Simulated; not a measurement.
## 1T-PbCl2 bilayer (AA) in a perpendicular field

What dipole does a perpendicular field induce in the 1T-PbCl2 bilayer (AA), and does the gap follow? A positive field points along +c.

Program: an electronic-structure code. Level of theory: plane-wave DFT, PBE-D3(BJ), built-in PAW. Results are calculated unless marked as measured.

**1. Starting point**

The cell holds 6 atoms: 4 Cl and 2 Pb. Cell: a = 3.375 Å, b = 3.375 Å, c = 48.789 Å, α = 90.0°, β = 90.0°, γ = 120.0°. Regions: layer 1: 1T-PbCl2, 3 atoms (2 Cl and 1 Pb); layer 2: 1T-PbCl2, 3 atoms (2 Cl and 1 Pb). Vacuum lies along c.

**2. Relaxing the slab**

The starting cell is a guess, so the in-plane lattice and the atoms are relaxed first, with the slab cut off from its images along the normal.

Contents of input.yaml:

```yaml
crystal:
  lattice:
    - [3.374642, 0.0, 0.0]
    - [-1.687321, 2.9225257007, 0.0]
    - [0.0, 0.0, 48.7886225744]
  atoms:
    - { symbol: Cl, position: [0.6666666667, 0.3333333333, 0.4089068096] }
    - { symbol: Pb, position: [0.0, 0.0, 0.4385685538] }
    - { symbol: Cl, position: [0.3333333333, 0.6666666667, 0.468230298] }
    - { symbol: Cl, position: [0.6666666667, 0.3333333333, 0.531769702] }
    - { symbol: Pb, position: [0.0, 0.0, 0.5614314462] }
    - { symbol: Cl, position: [0.3333333333, 0.6666666667, 0.5910931904] }
  periodic: [true, true, false]
kpoints:
  mp_grid: { grid: [12, 12, 1] }
hamiltonian:
  xc: pbe
  dispersion: d3bj
scf:
  occupations: { method: fermi_dirac, width: 0.05 }
  convergence: { dr2_threshold: 1.0e-09 }
relax:
  f_tol: 0.004
  max_steps: 90
  cell: {}
output:
  write_potential: true
  write_density: true
  volumetric_format: npy
```

Launch:

```sh
> dft run input.yaml --threads 2 --pin off --max-ram 3072MiB --backend cpu --events-out ev --progress --plain --runs-dir out
```

Numbers of over 12 decimals in the logs are rounded to 6 here.

The program printed:

```text
Warning: relax.cell: scf.convergence.dr2_threshold = 1e-9 eV is looser than the 1.68170832074e-10 eV advised for a relaxation that steers and ends on the stress (1e-10 eV for each atom of the cell: 6, times the square of relax.cell.stress_2d_tol = 0.05 N/m over 18.9 Å (the atoms' height at the walk's start and 5 Å past either face), 2.647e-2 GPa, over a crystal's default 0.05). What an SCF threshold leaves in a stress goes as its square root, and in the free energy as the threshold itself, and one threshold admits the most on a small cell: [figures from the program's tests cut] Set scf.convergence.dr2_threshold to 1.68170832074e-10 eV or tighter. [rest of the remark cut]
Engine: dft, aarch64-unknown-linux-gnu
Pseudopotentials: kind: paw
Pseudopotential: Cl, paw, valence charge 7, recommended cutoff 420 eV (normal), Cl.paw
Pseudopotential: Pb, paw, valence charge 14, recommended cutoff 420 eV (normal), Pb.paw
Functional definition: PBE
  parameter kappa = 0.804
  parameter beta = 0.066725
  exchange = pbe_x(kappa = kappa, mu = beta*pi^2/3)
  correlation = pbe_c(beta = beta)
Crystal: 6 atoms, lattice volume = 481.177 Å³
Basis set: ecut = 420 eV, 9463 PW (Γ), exchange–correlation on 48×48×720 points (8 copies of the dense FFT grid, shifted against one another)
Bands: 34, of which v1, the nominal top of the filled ones, is band 28 counted from 1 (27 counted from 0)
Symmetry: 12 space group operations
Space group: P-3m1 (ITA 164), of the structure as read, at distance tolerance 7.8e-5 Å
k-points: 19 of 144
Non-local potential: Cl, projectors of the file, l = 0: 2, l = 1: 2, l = 2: 2
Non-local potential: Pb, projectors of the file, l = 0: 2, l = 1: 2, l = 2: 2, l = 3: 2
PAW form: soft (Blöchl's): semilocal exchange-correlation on the pseudo side does not see the compensation charge
PAW one-centre angular grid: Cl, 110 points (default); XC on 64 Gauss nodes
PAW one-centre angular grid: Pb, 590 points (default); XC on 64 Gauss nodes
Initial density: superposition of atomic densities (neutral atoms: chi_scale 0, normalization atom), corrected by the library's trained network
Initial wavefunctions: pseudopotential atomic-orbital guess
Functional: x = pbe(κ = 0.804, μ = 0.219515), c = pbe(β = 0.066725)
SCF iter   1: F=—  HF=-28127.863920 eV  |F-HF|=—  |Δ(HF+E_count)|=         —  Δρ=2.84e-3  dr2=6.89e-2  ethr=1.77e-3  ⟨swp⟩=24.3  Hψ=6902  notcnv=0
preconditioner: auto → Resta (q_TF=auto, 1.906 Å⁻¹)  ε∞=1.7  [insulator: Δε(μ)=1.880 eV  Ē_g=15.655 eV  σ=0.050 eV  W_gap=1.00  n_scr=28 (ndim 8)  ℏωp=12.7 eV  f_vac=0.744  D(μ)=0.00/eV (n_scr^D=0)  ε∞_Penn≈1.7  vacuum switching on, ρ_ref=1.8e-2 e/Å³]
SCF iter   2: F=—  HF=-28127.853717 eV  |F-HF|=—  |Δ(HF+E_count)|=   1.02e-2  Δρ=2.08e-3  dr2=5.87e-2  ethr=1.23e-4  ⟨swp⟩=5.3  Hψ=2129  notcnv=0  defer=28
SCF iter   3: F=—  HF=-28127.851259 eV  |F-HF|=—  |Δ(HF+E_count)|=   2.46e-3  Δρ=1.41e-3  dr2=3.05e-2  ethr=1.05e-4  ⟨swp⟩=4.3  Hψ=1295  notcnv=0  defer=28
SCF iter   4: F=—  HF=-28127.848826 eV  |F-HF|=—  |Δ(HF+E_count)|=   2.43e-3  Δρ=6.20e-4  dr2=2.46e-3  ethr=5.44e-5  ⟨swp⟩=3.0  Hψ=966  notcnv=0  defer=28
SCF iter   5: F=—  HF=-28127.848910 eV  |F-HF|=—  |Δ(HF+E_count)|=   8.36e-5  Δρ=1.68e-4  dr2=1.63e-4  ethr=4.39e-6  ⟨swp⟩=3.5  Hψ=1393  notcnv=0  defer=28
SCF iter   6: F=—  HF=-28127.848958 eV  |F-HF|=—  |Δ(HF+E_count)|=   4.80e-5  Δρ=4.41e-5  dr2=7.97e-6  ethr=2.92e-7  ⟨swp⟩=3.4  Hψ=1414  notcnv=0  defer=28
SCF iter   7: F=—  HF=-28127.848969 eV  |F-HF|=—  |Δ(HF+E_count)|=   1.12e-5  Δρ=7.94e-6  dr2=6.60e-7  ethr=1.42e-8  ⟨swp⟩=3.4  Hψ=1546  notcnv=0  defer=28
SCF iter   8: F=—  HF=-28127.848848 eV  |F-HF|=—  |Δ(HF+E_count)|=   1.21e-4  Δρ=1.95e-6  dr2=1.85e-8  ethr=1.18e-9  ⟨swp⟩=3.3  Hψ=1366  notcnv=0  defer=28
SCF iter   9: F=—  HF=-28127.848848 eV  |F-HF|=—  |Δ(HF+E_count)|=   9.07e-9  Δρ=4.15e-7  dr2=1.11e-9  ethr=3.30e-11  ⟨swp⟩=3.7  Hψ=1731  notcnv=0  defer=28
SCF iter  10: F=-28127.848848 eV  HF=-28127.848848 eV  |F-HF|=7.64e-11  |Δ(HF+E_count)|=  8.48e-10  Δρ=1.06e-7  dr2=6.24e-11  ethr=1.79e-12  ⟨swp⟩=12.9  Hψ=5970  notcnv=0
SCF 1 converged in 10 iterations: F = -28127.848848 eV  dr2 = 6.24e-11
  greatest PAW one-centre occupation: 0.986 electrons in one spin orbital (limit 2), on the Pb atom at site 4 (counted from 0), in its partial waves of l = 2
relax step   1: F+E_penalty+E_count = -28127.84884838 eV  Δ(F+E_penalty+E_count) = +0.000e0 eV  max|allowed force component| = 7.412e0 eV/Å  Δτ_max = 0.0000 Å  P = +78.617 N/m  Ω = 481.177 Å³  fix = [c, alpha, beta]  reactions: c +0.000 N/m  (10 SCF iters, accepted)
Crystal: 6 atoms, lattice volume = 503.814 Å³
Basis set: ecut = 420 eV, 9751 PW (Γ), exchange–correlation on 48×48×720 points (8 copies of the dense FFT grid, shifted against one another)
Initial density: handed on by an earlier stage of this run
Initial wavefunctions: those handed on with the density
iter 1 solved again at ethr=6.78e-4 eV; its pass at ethr=3.10e-3 eV (dr2=3.80e-1 eV) is discarded
SCF iter   1: F=—  HF=-28133.882039 eV  |F-HF|=—  |Δ(HF+E_count)|=         —  Δρ=4.96e-3  dr2=3.78e-1  ethr=6.78e-4  ⟨swp⟩=2.1  Hψ=5474  notcnv=0  defer=1
preconditioner: auto → Resta (q_TF=auto, 1.892 Å⁻¹)  ε∞=1.7  [insulator: Δε(μ)=2.319 eV  Ē_g=14.774 eV  σ=0.050 eV  W_gap=1.00  n_scr=28 (ndim 8)  ℏωp=12.4 eV  f_vac=0.738  D(μ)=0.00/eV (n_scr^D=0)  ε∞_Penn≈1.7  vacuum switching on, ρ_ref=1.6e-2 e/Å³]
SCF iter   2: F=—  HF=-28133.794544 eV  |F-HF|=—  |Δ(HF+E_count)|=   8.75e-2  Δρ=1.97e-3  dr2=3.04e-2  ethr=6.75e-4  ⟨swp⟩=4.2  Hψ=1512  notcnv=0  defer=7
SCF iter   3: F=—  HF=-28133.791533 eV  |F-HF|=—  |Δ(HF+E_count)|=   3.01e-3  Δρ=1.03e-3  dr2=6.05e-3  ethr=5.44e-5  ⟨swp⟩=3.4  Hψ=1561  notcnv=0  defer=11
SCF iter   4: F=—  HF=-28133.792939 eV  |F-HF|=—  |Δ(HF+E_count)|=   1.41e-3  Δρ=6.36e-4  dr2=9.54e-3  ethr=1.08e-5  ⟨swp⟩=3.5  Hψ=1604  notcnv=0  defer=11
SCF iter   5: F=—  HF=-28133.792108 eV  |F-HF|=—  |Δ(HF+E_count)|=   8.31e-4  Δρ=1.51e-4  dr2=8.92e-5  ethr=1.08e-5  ⟨swp⟩=2.8  Hψ=1054  notcnv=0  defer=11
SCF iter   6: F=—  HF=-28133.792162 eV  |F-HF|=—  |Δ(HF+E_count)|=   5.32e-5  Δρ=4.95e-5  dr2=1.03e-5  ethr=1.59e-7  ⟨swp⟩=3.3  Hψ=1646  notcnv=0  defer=11
SCF iter   7: F=—  HF=-28133.792174 eV  |F-HF|=—  |Δ(HF+E_count)|=   1.25e-5  Δρ=1.20e-5  dr2=6.22e-7  ethr=1.83e-8  ⟨swp⟩=3.6  Hψ=1584  notcnv=0  defer=11
SCF iter   8: F=—  HF=-28133.792052 eV  |F-HF|=—  |Δ(HF+E_count)|=   1.22e-4  Δρ=3.42e-6  dr2=3.60e-8  ethr=1.11e-9  ⟨swp⟩=3.1  Hψ=1489  notcnv=0  defer=11
[...]
relax step   7: F+E_penalty+E_count = -28138.49232271 eV  Δ(F+E_penalty+E_count) = -1.795e-2 eV  max|allowed force component| = 5.915e-2 eV/Å  Δτ_max = 0.0770 Å  P = -0.396 N/m  Ω = 728.901 Å³  energy of the carried Pulay correction = -6.838e-3 eV  fix = [c, alpha, beta]  reactions: c -0.000 N/m  (9 SCF iters, accepted)
relax step   8: F+E_penalty+E_count = -28138.49374821 eV  Δ(F+E_penalty+E_count) = -1.425e-3 eV  max|allowed force component| = 2.550e-2 eV/Å  Δτ_max = 0.0154 Å  P = -0.137 N/m  Ω = 727.785 Å³  energy of the carried Pulay correction = -6.813e-3 eV  fix = [c, alpha, beta]  reactions: c -0.000 N/m  (8 SCF iters, accepted)
relax step   9: F+E_penalty+E_count = -28138.49408535 eV  Δ(F+E_penalty+E_count) = -3.371e-4 eV  max|allowed force component| = 2.322e-3 eV/Å  Δτ_max = 0.0154 Å  P = -0.004 N/m  Ω = 727.756 Å³  energy of the carried Pulay correction = -6.812e-3 eV  fix = [c, alpha, beta]  reactions: c -0.000 N/m  (8 SCF iters, accepted)
relax step  10: F+E_penalty+E_count = -28138.49409663 eV  Δ(F+E_penalty+E_count) = -1.127e-5 eV  max|allowed force component| = 3.580e-4 eV/Å  Δτ_max = 0.0063 Å  P = +0.002 N/m  Ω = 727.940 Å³  energy of the carried Pulay correction = -6.816e-3 eV  fix = [c, alpha, beta]  reactions: c +0.000 N/m  (7 SCF iters, accepted)
relax step  11: F+E_penalty+E_count = -28138.63509165 eV  Δ(F+E_penalty+E_count) = -1.410e-1 eV  max|allowed force component| = 8.130e-4 eV/Å  Δτ_max = 0.0000 Å  P = +2.063 N/m  Ω = 727.940 Å³  fix = [c, alpha, beta]  reactions: c +0.000 N/m  stress off target by 2.06e0 N/m on what of the cell is left free  SCF on the basis re-selected at this cell (its energy is not comparable with the rows above)  (8 SCF iters)
relax step  12: F+E_penalty+E_count = -28138.69902240 eV  Δ(F+E_penalty+E_count) = -6.393e-2 eV  max|allowed force component| = 1.480e-2 eV/Å  Δτ_max = 0.1343 Å  P = +1.020 N/m  Ω = 761.332 Å³  energy of the carried Pulay correction = -5.650e-4 eV  fix = [c, alpha, beta]  reactions: c +0.000 N/m  (10 SCF iters, accepted)
relax step  13: F+E_penalty+E_count = -28138.72002408 eV  Δ(F+E_penalty+E_count) = -2.100e-2 eV  max|allowed force component| = 5.080e-3 eV/Å  Δτ_max = 0.1436 Å  P = +0.026 N/m  Ω = 794.257 Å³  energy of the carried Pulay correction = -1.212e-3 eV  fix = [c, alpha, beta]  reactions: c +0.000 N/m  (9 SCF iters, accepted)
relax step  14: F+E_penalty+E_count = -28138.72006756 eV  Δ(F+E_penalty+E_count) = -4.348e-5 eV  max|allowed force component| = 1.061e-3 eV/Å  Δτ_max = 0.0111 Å  P = -0.004 N/m  Ω = 796.245 Å³  energy of the carried Pulay correction = -1.254e-3 eV  fix = [c, alpha, beta]  reactions: c -0.000 N/m  (7 SCF iters, accepted)
iter 1 solved again at ethr=1.96e-7 eV; its pass at ethr=3.10e-3 eV (dr2=1.10e-4 eV) is discarded
SCF iter   1: F=—  HF=-28138.720881 eV  |F-HF|=—  |Δ(HF+E_count)|=         —  Δρ=4.58e-5  dr2=3.10e-6  ethr=1.96e-7  ⟨swp⟩=5.5  Hψ=6940  notcnv=0
preconditioner: auto → Resta (q_TF=auto, 1.753 Å⁻¹)  ε∞=1.5  [insulator: Δε(μ)=2.925 eV  Ē_g=13.353 eV  σ=0.050 eV  W_gap=1.00  n_scr=80 (ndim 8)  ℏωp=9.8 eV  f_vac=0.754  D(μ)=0.00/eV (n_scr^D=0)  ε∞_Penn≈1.5  vacuum switching on, ρ_ref=1.3e-2 e/Å³]
SCF iter   2: F=—  HF=-28138.721159 eV  |F-HF|=—  |Δ(HF+E_count)|=   2.79e-4  Δρ=2.16e-5  dr2=5.60e-7  ethr=5.54e-9  ⟨swp⟩=2.4  Hψ=1253  notcnv=0
SCF iter   3: F=—  HF=-28138.721217 eV  |F-HF|=—  |Δ(HF+E_count)|=   5.72e-5  Δρ=4.21e-6  dr2=3.73e-8  ethr=1.00e-9  ⟨swp⟩=2.6  Hψ=1316  notcnv=0
SCF iter   4: F=—  HF=-28138.721221 eV  |F-HF|=—  |Δ(HF+E_count)|=   4.83e-6  Δρ=8.08e-7  dr2=5.62e-9  ethr=6.65e-11  ⟨swp⟩=2.6  Hψ=1271  notcnv=0
SCF iter   5: F=-28138.721221 eV  HF=-28138.721221 eV  |F-HF|=5.91e-9  |Δ(HF+E_count)|=   1.62e-7  Δρ=1.66e-7  dr2=2.47e-10  ethr=1.79e-12  ⟨swp⟩=15.4  Hψ=5855  notcnv=0
SCF 15 converged in 5 iterations: F = -28138.721221 eV  dr2 = 2.47e-10
relax step  15: F+E_penalty+E_count = -28138.72122150 eV  Δ(F+E_penalty+E_count) = -1.154e-3 eV  max|allowed force component| = 1.120e-3 eV/Å  Δτ_max = 0.0000 Å  P = -0.006 N/m  Ω = 796.245 Å³  fix = [c, alpha, beta]  reactions: c -0.000 N/m  stress off target by 6.40e-3 N/m on what of the cell is left free  SCF on the basis re-selected at this cell (its energy is not comparable with the rows above)  (5 SCF iters)
basis re-selected at this cell: Δ(F+E_penalty+E_count) = -1.154e-3 eV, ΔP = -0.002 N/m vs the last step (what re-selecting the basis moved, of the pressure what is left beyond the Pulay correction that the steps carried, after the strain that the cell walked since its last selection, with what the two solves' SCF thresholds leave and, on support functions, any second-order correction that the steps lacked; it is no m [...]
WARN: The output density's exchange-correlation potential varies sharply where the density is thin. Do not read a vacuum level from v_tot or v_xc, or from such a field of the output density. On a cell that repeats whose density bears no net charge and no dipole along the vacuum's axis use v_es (v_loc + v_h of the components); under efield.dipole_correction with no amplitude use v_es + v_field, which holds any externa [...]
SCF converged after 5 iterations
Free energy (F): -28138.721221 eV
Harris-Foulkes:  -28138.721221 eV  (|F-HF|=5.91e-9)
Internal energy: -28138.721221 eV  (E = F + TS)
E sigma→0 (E₀):  -28138.721221 eV
Fermi energy:    -5.729002 eV
--- Per-component energies (eV) ---
  E_band       = -886.421835
  E_kinetic    = 1214.343810
  E_local      = -153750.878496  (includes V_loc(G=0)·N_el)
  E_nonlocal   = 813.981619
  E_hartree    = 76116.167578
  E_xc         = -870.623811
  E_vxc        = -752.758436  (∫ρ·V_xc dr)
  E_paw        = -23440.417240  (= ΣΔE_a)
  E_vpaw       = -643.444322  (= ΣTr[D̂ρ^β])
  E_aug_tail   = 0.000456  (compensation charges beyond the density's cutoff)
  E_ewald      = 71779.772188
  E_disp       = -1.067325  (pairwise vdW)
  E_smearing   = -0.000000  (= −TS)
  E_closure    = 0.000000  (closes the sum)
  Σ components = -28138.721221   (vs F -28138.721221, Δ=0.00e0)
--- Forces (eV/Å), atoms counted from 1 ---
  atom   1  Cl     0.00000000     0.00000000     0.00112048
  atom   2  Pb     0.00000000     0.00000000    -0.00011869
  atom   3  Cl     0.00000000    -0.00000000    -0.00082798
  atom   4  Cl     0.00000000     0.00000000     0.00082798
  atom   5  Pb     0.00000000    -0.00000000     0.00011869
  atom   6  Cl     0.00000000    -0.00000000    -0.00112048
  max |Σ_I F_I| component: 9.25e-18 eV/Å
--- 2D stress c σ (N/m, compression-positive) ---
       -0.006400      -0.000000       0.000000
       -0.000000      -0.006400       0.000000
        0.000000       0.000000      -0.000000
  P = ½ c Tr σ = -0.0064 N/m
--- Band table (eV; the first three rows and the last of 19) ---
  k-point 0: bands = [... 24 lower, -8.5522, -8.2931, -8.0743, -7.6136, -4.3127, -4.1523, -2.5249, -2.5249, ... 2 higher]
  k-point 1: bands = [... 24 lower, -8.5116, -8.2579, -7.9205, -7.6102, -4.1538, -4.0047, -2.5966, -2.5501, ... 2 higher]
  k-point 2: bands = [... 24 lower, -8.4601, -8.2132, -7.6906, -7.5901, -3.8087, -3.6545, -2.7903, -2.5870, ... 2 higher]
  k-point 18: bands = [... 24 lower, -8.2789, -8.2789, -7.4535, -7.2378, -2.3231, -2.3231, -2.1144, -2.1144, ... 2 higher]
--- Relaxed structure (13 steps of the walk, 13 accepted, 2 SCFs on fresh bases) ---
  F+E_penalty+E_count = -28138.72122150 eV   max|allowed force component| = 1.120e-3 eV/Å   (the final SCF, on the basis selected at the relaxed cell)
  cell:  # Å, volume = 796.2445 Å³
    - [4.341088, 0, 0]
    - [-2.170544, 3.759493, 0]
    - [0, 0, 48.7886225744]
  atoms:
    - { symbol: Cl, position: [0.666667, 0.333333, 0.410287] }
    - { symbol: Pb, position: [2.8488395075079407e-18, 0, 0.441231] }
    - { symbol: Cl, position: [0.333333, 0.666667, 0.471960] }
    - { symbol: Cl, position: [0.666667, 0.333333, 0.528040] }
    - { symbol: Pb, position: [-2.848839507507945e-18, 0, 0.558769] }
    - { symbol: Cl, position: [0.333333, 0.666667, 0.589713] }
```

Wall time 7.1 min (2 threads of Arm Neoverse N1, shared host); peak memory 1.1 GiB.

The steps of the relaxation:

| step | energy less that of the first step (eV) | largest force component (eV/Å) | volume (Å³) |
| --- | --- | --- | --- |
| 1 | 0.0000 | 7.4116 | 481.18 |
| 2 | -5.9432 | 3.7413 | 503.81 |
| 3 | -8.7664 | 1.3765 | 545.01 |
| 4 | -9.8689 | 0.4966 | 597.01 |
| 5 | -10.4066 | 0.0759 | 651.34 |
| 6 | -10.6255 | 0.0685 | 706.76 |
| 7 | -10.6435 | 0.0591 | 728.90 |
| 8 | -10.6449 | 0.0255 | 727.79 |
| 9 | -10.6452 | 0.0023 | 727.76 |
| 10 | -10.6452 | 0.0004 | 727.94 |
| 11* | -10.7862 | 0.0008 | 727.94 |
| 12 | -10.8502 | 0.0148 | 761.33 |
| 13 | -10.8712 | 0.0051 | 794.26 |
| 14 | -10.8712 | 0.0011 | 796.24 |
| 15* | -10.8724 | 0.0011 | 796.24 |

Relaxation steps marked * repeat the geometry before them on a plane-wave basis chosen anew for their cell, so energy and pressure can jump there.

The run keeps the 12 symmetry operations that it works with, so distortions that break them were not tested.

| cell as run | before | after | change |
| --- | --- | --- | --- |
| a (Å) | 3.375 | 4.341 | +28.6 % |
| b (Å) | 3.375 | 4.341 | +28.6 % |

The atoms that moved most (Å, along periodic axes as changes of fractional coordinates times the final cell, across vacuum about the mean position):

| atom | dx | dy | dz | length |
| --- | --- | --- | --- | --- |
| Cl4 | 0.000 | 0.000 | -0.182 | 0.182 |
| Cl3 | 0.000 | 0.000 | 0.182 | 0.182 |
| Pb5 | 0.000 | 0.000 | -0.130 | 0.130 |
| Pb2 | 0.000 | 0.000 | 0.130 | 0.130 |
| Cl1 | 0.000 | 0.000 | 0.067 | 0.067 |
| Cl6 | 0.000 | 0.000 | -0.067 | 0.067 |

The relaxed structure:

```xyz
6
Lattice="4.3411 0.0000 0.0000 -2.1705 3.7595 0.0000 0.0000 0.0000 48.7886" Properties=species:S:1:pos:R:3
Cl    2.1705    1.2532   20.0173
Pb    0.0000    0.0000   21.5270
Cl    0.0000    2.5063   23.0263
Cl    2.1705    1.2532   25.7624
Pb    0.0000    0.0000   27.2616
Cl    0.0000    2.5063   28.7713
```

Numbers from this step:

* gap on the k-mesh: 2.925 eV

The lattice constant a goes from 3.375 to 4.341 Å.

(Part 1 of 2 ends here.)

[Logs are printed without paths, hosts, clocks, repeated set-up lines and the standing remarks that a program may print on its own settings, such as how far it seeks lower states.]

[Hosts, paths, dates, database ids (printed as entryN), source tags and the programs' standing remarks are cut or masked in the printed files.]

[Maps of the electrostatic potential energy from the program leave out the sawtooth potential of an applied field or a dipole correction, so their vacuum need not be flat; planar profiles and work functions include it.]
